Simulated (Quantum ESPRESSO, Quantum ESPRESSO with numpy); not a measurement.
# Carriers in GaP, part 2 of 2

How do electrons and holes move in GaP? Find the band edges, their curvature and the transport coefficients against doping.

Quantum ESPRESSO 7.5; DFT PBEsol, scalar-relativistic, plane waves, GBRV ultrasoft pseudopotentials.

So far. Step 6 (Bands along a path): The path shows an indirect gap of 1.45 eV (valence top at Γ, conduction bottom between Γ and X). The least direct gap is 1.83 eV. Step 9 (Effective masses): The refined gap is 1.447 eV, 47 meV under the value on the ground-state mesh, which misses an extremum. The valence top is threefold here, which spin–orbit coupling would split.

### 10. Transport from the interpolated bands (continued)

Rigid bands, constant relaxation time; rows that the mesh does not resolve are left out; x, y and z agree. Transport, by row, the first 40 of 48 rows:

```tsv
T (K)	doping (cm^-3, + holes)	mu - E_VBM (eV)	S x (uV/K)	sigma/tau x (1/(Ω m s))	kappa_e/tau x (W/(m K s))	S² sigma/tau x (W/(m K² s))	R_H, B along z (cm³/C)	Lorenz number (1e-8 V²/K²)	conductivity mass (m_e)	minority/majority carriers	mean S with tau ~ 1/DOS (uV/K)
300	-1.00e21	1.686	-59	6.89e19	5.06e14	2.39e11	-0.00415	2.45	0.409	1.60e-30	-29.7
300	-3.00e20	1.561	-85.2	2.14e19	1.51e14	1.55e11	-0.0156	2.35	0.394	6.80e-28	-45.4
300	-1.00e20	1.494	-146.9	7.79e18	4.66e13	1.68e11	-0.0505	1.99	0.362	2.70e-26	-109.3
300	-3.00e19	1.448	-238.5	2.44e18	1.33e13	1.39e11	-0.172	1.82	0.347	5.30e-25	-197.7
300	-1.00e19	1.415	-329.6	8.22e17	4.36e12	8.93e10	-0.517	1.77	0.343	5.60e-24	-287
300	-3.00e18	1.383	-432.1	2.48e17	1.30e12	4.62e10	-1.73	1.75	0.341	6.60e-23	-388.8
300	-1.00e18	1.354	-526.4	8.27e16	4.33e11	2.29e10	-5.18	1.75	0.341	6.00e-22	-482.9
300	-1.00e17	1.294	-724.7	8.27e15	4.32e10	4.34e9	-51.8	1.74	0.341	6.10e-20	-681.1
300	1.00e17	0.1503	748.3	6.75e15	4.06e10	3.78e9	67.6	2	0.417	6.10e-20	670.6
300	1.00e18	0.0905	550.2	6.76e16	4.06e11	2.05e10	6.75	2	0.417	6.00e-22	472.7
300	3.00e18	0.0616	456	2.03e17	1.22e12	4.23e10	2.24	1.99	0.416	6.60e-23	379.2
300	1.00e19	0.0288	354.1	6.82e17	4.05e12	8.56e10	0.666	1.98	0.413	5.50e-24	279.5
300	3.00e19	-0.004	263.9	2.08e18	1.21e13	1.45e11	0.216	1.93	0.406	5.20e-25	196.6
300	1.00e20	-0.0485	170	7.16e18	4.01e13	2.07e11	0.0605	1.87	0.393	2.80e-26	128.1
300	3.00e20	-0.1113	89.6	2.17e19	1.31e14	1.74e11	0.0186	2.02	0.389	8.20e-28	70.3
300	1.00e21	-0.2517	39.5	6.48e19	4.63e14	1.01e11	0.0051	2.38	0.435	1.10e-30	19.7
600	-1.00e21	1.672	-109.1	7.03e19	1.00e15	8.36e11	-0.00422	2.38	0.401	9.90e-16	-59.4
600	-3.00e20	1.537	-166.2	2.13e19	3.04e14	5.88e11	-0.015	2.38	0.397	4.50e-14	-103.6
600	-1.00e20	1.454	-241.2	7.33e18	9.83e13	4.26e11	-0.0473	2.24	0.384	6.70e-13	-180
600	-3.00e19	1.382	-337.7	2.24e18	2.89e13	2.55e11	-0.161	2.15	0.378	9.00e-12	-277.3
600	-1.00e19	1.322	-430.3	7.50e17	9.58e12	1.39e11	-0.484	2.13	0.376	8.60e-11	-370.1
600	-3.00e18	1.259	-533.3	2.25e17	2.87e12	6.41e10	-1.62	2.12	0.375	9.70e-10	-473.2
600	-1.00e18	1.202	-627.8	7.52e16	9.55e11	2.96e10	-4.85	2.12	0.375	8.80e-9	-567.6
600	-1.00e17	1.083	-826.1	7.52e15	9.55e10	5.13e9	-48.5	2.12	0.375	8.80e-7	-766
600	1.00e17	0.362	830.8	6.98e15	7.14e10	4.82e9	58.7	1.7	0.403	8.80e-7	779.2
600	1.00e18	0.2428	632.4	6.99e16	7.14e11	2.79e10	5.87	1.7	0.403	8.80e-9	581
600	3.00e18	0.1857	537.8	2.10e17	2.14e12	6.06e10	1.95	1.7	0.403	9.70e-10	486.6
600	1.00e19	0.1225	434.3	6.99e17	7.16e12	1.32e11	0.585	1.71	0.403	8.60e-11	384
600	3.00e19	0.0629	340.4	2.10e18	2.16e13	2.43e11	0.193	1.72	0.403	9.00e-12	292.4
600	1.00e20	-0.0091	239.1	7.01e18	7.37e13	4.01e11	0.0568	1.75	0.402	6.70e-13	197.4
600	3.00e20	-0.0927	151.5	2.08e19	2.36e14	4.77e11	0.0182	1.89	0.407	4.40e-14	117.2
600	1.00e21	-0.2425	78.9	6.40e19	8.54e14	3.98e11	0.00507	2.22	0.44	7.40e-16	46.9
900	-1.00e21	1.65	-150.3	7.13e19	1.46e15	1.61e12	-0.00425	2.27	0.395	1.20e-10	-90.6
900	-3.00e20	1.498	-226.3	2.14e19	4.47e14	1.09e12	-0.0147	2.32	0.395	2.90e-9	-153.6
900	-1.00e20	1.393	-309.4	7.20e18	1.49e14	6.90e11	-0.0451	2.3	0.391	3.40e-8	-235.1
900	-3.00e19	1.293	-408.7	2.17e18	4.47e13	3.63e11	-0.152	2.28	0.389	4.10e-7	-334.3
900	-1.00e19	1.206	-502.1	7.26e17	1.49e13	1.83e11	-0.457	2.28	0.388	3.80e-6	-427.6
900	-3.00e18	1.111	-605.3	2.18e17	4.49e12	7.99e10	-1.53	2.29	0.388	4.30e-5	-530.8
900	-1.00e18	1.026	-699.1	7.27e16	1.59e12	3.55e10	-4.57	2.42	0.388	3.80e-4	-624.6
900	-1.00e17	0.8502	-828.5	7.79e15	1.09e12	5.35e9	-39.8	15.5	-	0.036	-753.3
```

Mean of the diagonal. Table of Seebeck coefficient by p-type doping:

```tsv
p-type doping (cm^-3)	300 K (μV/K)	600 K (μV/K)	900 K (μV/K)
1.0e17	748	831	800
1.0e18	550	632	679
3.0e18	456	538	586
1.0e19	354	434	482
3.0e19	264	340	388
1.0e20	170	239	286
3.0e20	89.6	152	196
1.0e21	39.5	78.9	114
```

The density of states by energy, zero at the valence-band maximum; read off at these points:

energy (eV), density of states (states/eV/cell) and a bar:
```
    -1.50       1.35 #####################
    -1.40       1.27 ####################
    -1.30       1.37 ######################
    -1.20       1.26 ####################
    -1.10       1.09 #################
    -1.00       0.86 #############
    -0.90       0.71 ###########
    -0.80       0.59 #########
    -0.70       0.52 ########
    -0.60       0.49 ########
    -0.50       0.38 ######
    -0.40       0.31 #####
    -0.30       0.30 #####
    -0.20       0.21 ###
    -0.10       0.16 ##
     0.00       0.01 
     0.10       0.00 
     0.20       0.00 
     0.30       0.00 
     0.40       0.00 
     0.50       0.00 
     0.60       0.00 
     0.70       0.00 
     0.80       0.00 
     0.90       0.00 
     1.00       0.00 
     1.10       0.00 
     1.20       0.00 
     1.30       0.00 
     1.40       0.00 
     1.50       0.10 ##
     1.60       0.18 ###
     1.70       0.31 #####
     1.80       0.49 ########
     1.90       0.54 ########
     2.00       0.61 ##########
     2.10       0.70 ###########
     2.20       0.86 #############
     2.30       0.96 ###############
     2.40       1.16 ##################
     2.50       1.28 ####################
     2.60       1.48 #######################
     2.70       1.77 ############################
     2.74       1.91 ##############################
     2.80       1.69 ##########################
     2.90       1.73 ###########################
```

Settings: bands on 18×18×18 points, 1247 star functions (5 a point), sums on 108×108×108; no shift of the gap.

The thermal density-of-states mass of electrons, 1.3 mₑ, agrees with 1.3 mₑ from the curvature and the valley count.

### 11. Results

```json
{
  "gap": "1.447 eV, indirect",
  "valence-band maximum": "Γ",
  "conduction-band minimum": "Γ–X at 0.86",
  "electron masses (mₑ)": "0.224, 0.224, 1.11",
  "electron valleys": "6",
  "hole masses along [100], from the top branch down (mₑ)": "0.368, 0.368, 0.109",
  "hole masses along [111], from the top branch down (mₑ)": "0.87, 0.87, 0.0814",
  "Seebeck coefficient at 300 K, n-type 1e19 cm⁻³ (x, y, z)": "-330, -330, -330 µV/K",
  "Seebeck coefficient at 300 K, p-type 1e19 cm⁻³ (x, y, z)": "354, 354, 354 µV/K"
}
```

What this shows: GaP has an indirect gap of 1.45 eV at this level, from Γ to Γ–X at 0.86, with conductivity masses of 0.30 mₑ (from the curvature) for electrons and 0.42 mₑ (thermal average) for holes. The conduction valley is strongly anisotropic: its heaviest mass is 5.0 times its lightest. A second conduction valley lies only 0.170 eV higher and fills at high doping or temperature. The valence top is 3-fold degenerate, so holes have several branches whose masses depend on direction. Spin–orbit coupling, left out here, would split a branch off, which lowers the hole density of states and the p-type Seebeck coefficient. At 1e20 cm⁻³ and 300 K the power factor over τ is larger for holes, by a factor of 1.2; equal relaxation times are assumed, which favours heavy bands. Between 1e17 and 1e18 cm⁻³ the Seebeck coefficient of holes falls by 198 µV/K, the (k/e) ln 10 = 198 µV/K a decade of a non-degenerate gas. Semilocal functionals usually give gaps that are too small, and light masses that are too light along with them. Spin–orbit coupling is left out, which can shift and split bands of the heavier elements.

Wall times in the study that this comes from, which may hold more runs than are used here (Quantum ESPRESSO's pw.x, PBEsol, GaP, 2 atoms, cutoff 45 Ry), all on 4 MPI ranks of Arm Neoverse V1, shared host:

| run | k-mesh | dense mesh | runs | wall time |
| --- | --- | --- | --- | --- |
| SCF | 6×6×6 | – | 1 | 3.2 s |
| cell relaxation | 8×8×8 | – | 1 | 18 s |
| SCF | 8×8×8 | – | 1 | 6.5 s |
| states at fixed density | 18×18×18 | 18×18×18 | 1 | 18 s |
| bands at fixed density | – | – | 4 | 2.4 to 18 s each |

Each time is that of one step. Some steps read the files of earlier runs, which need not all be listed here.

[Launcher and loader lines and one remark on files are left out of these logs.]

[Logs are printed without paths, hosts, clocks, repeated set-up lines and the standing remarks that a program may print on its own settings, such as how far it seeks lower states.]

[Hosts, paths, dates, database ids (printed as entryN), source tags and the programs' standing remarks are cut or masked in the printed files.]
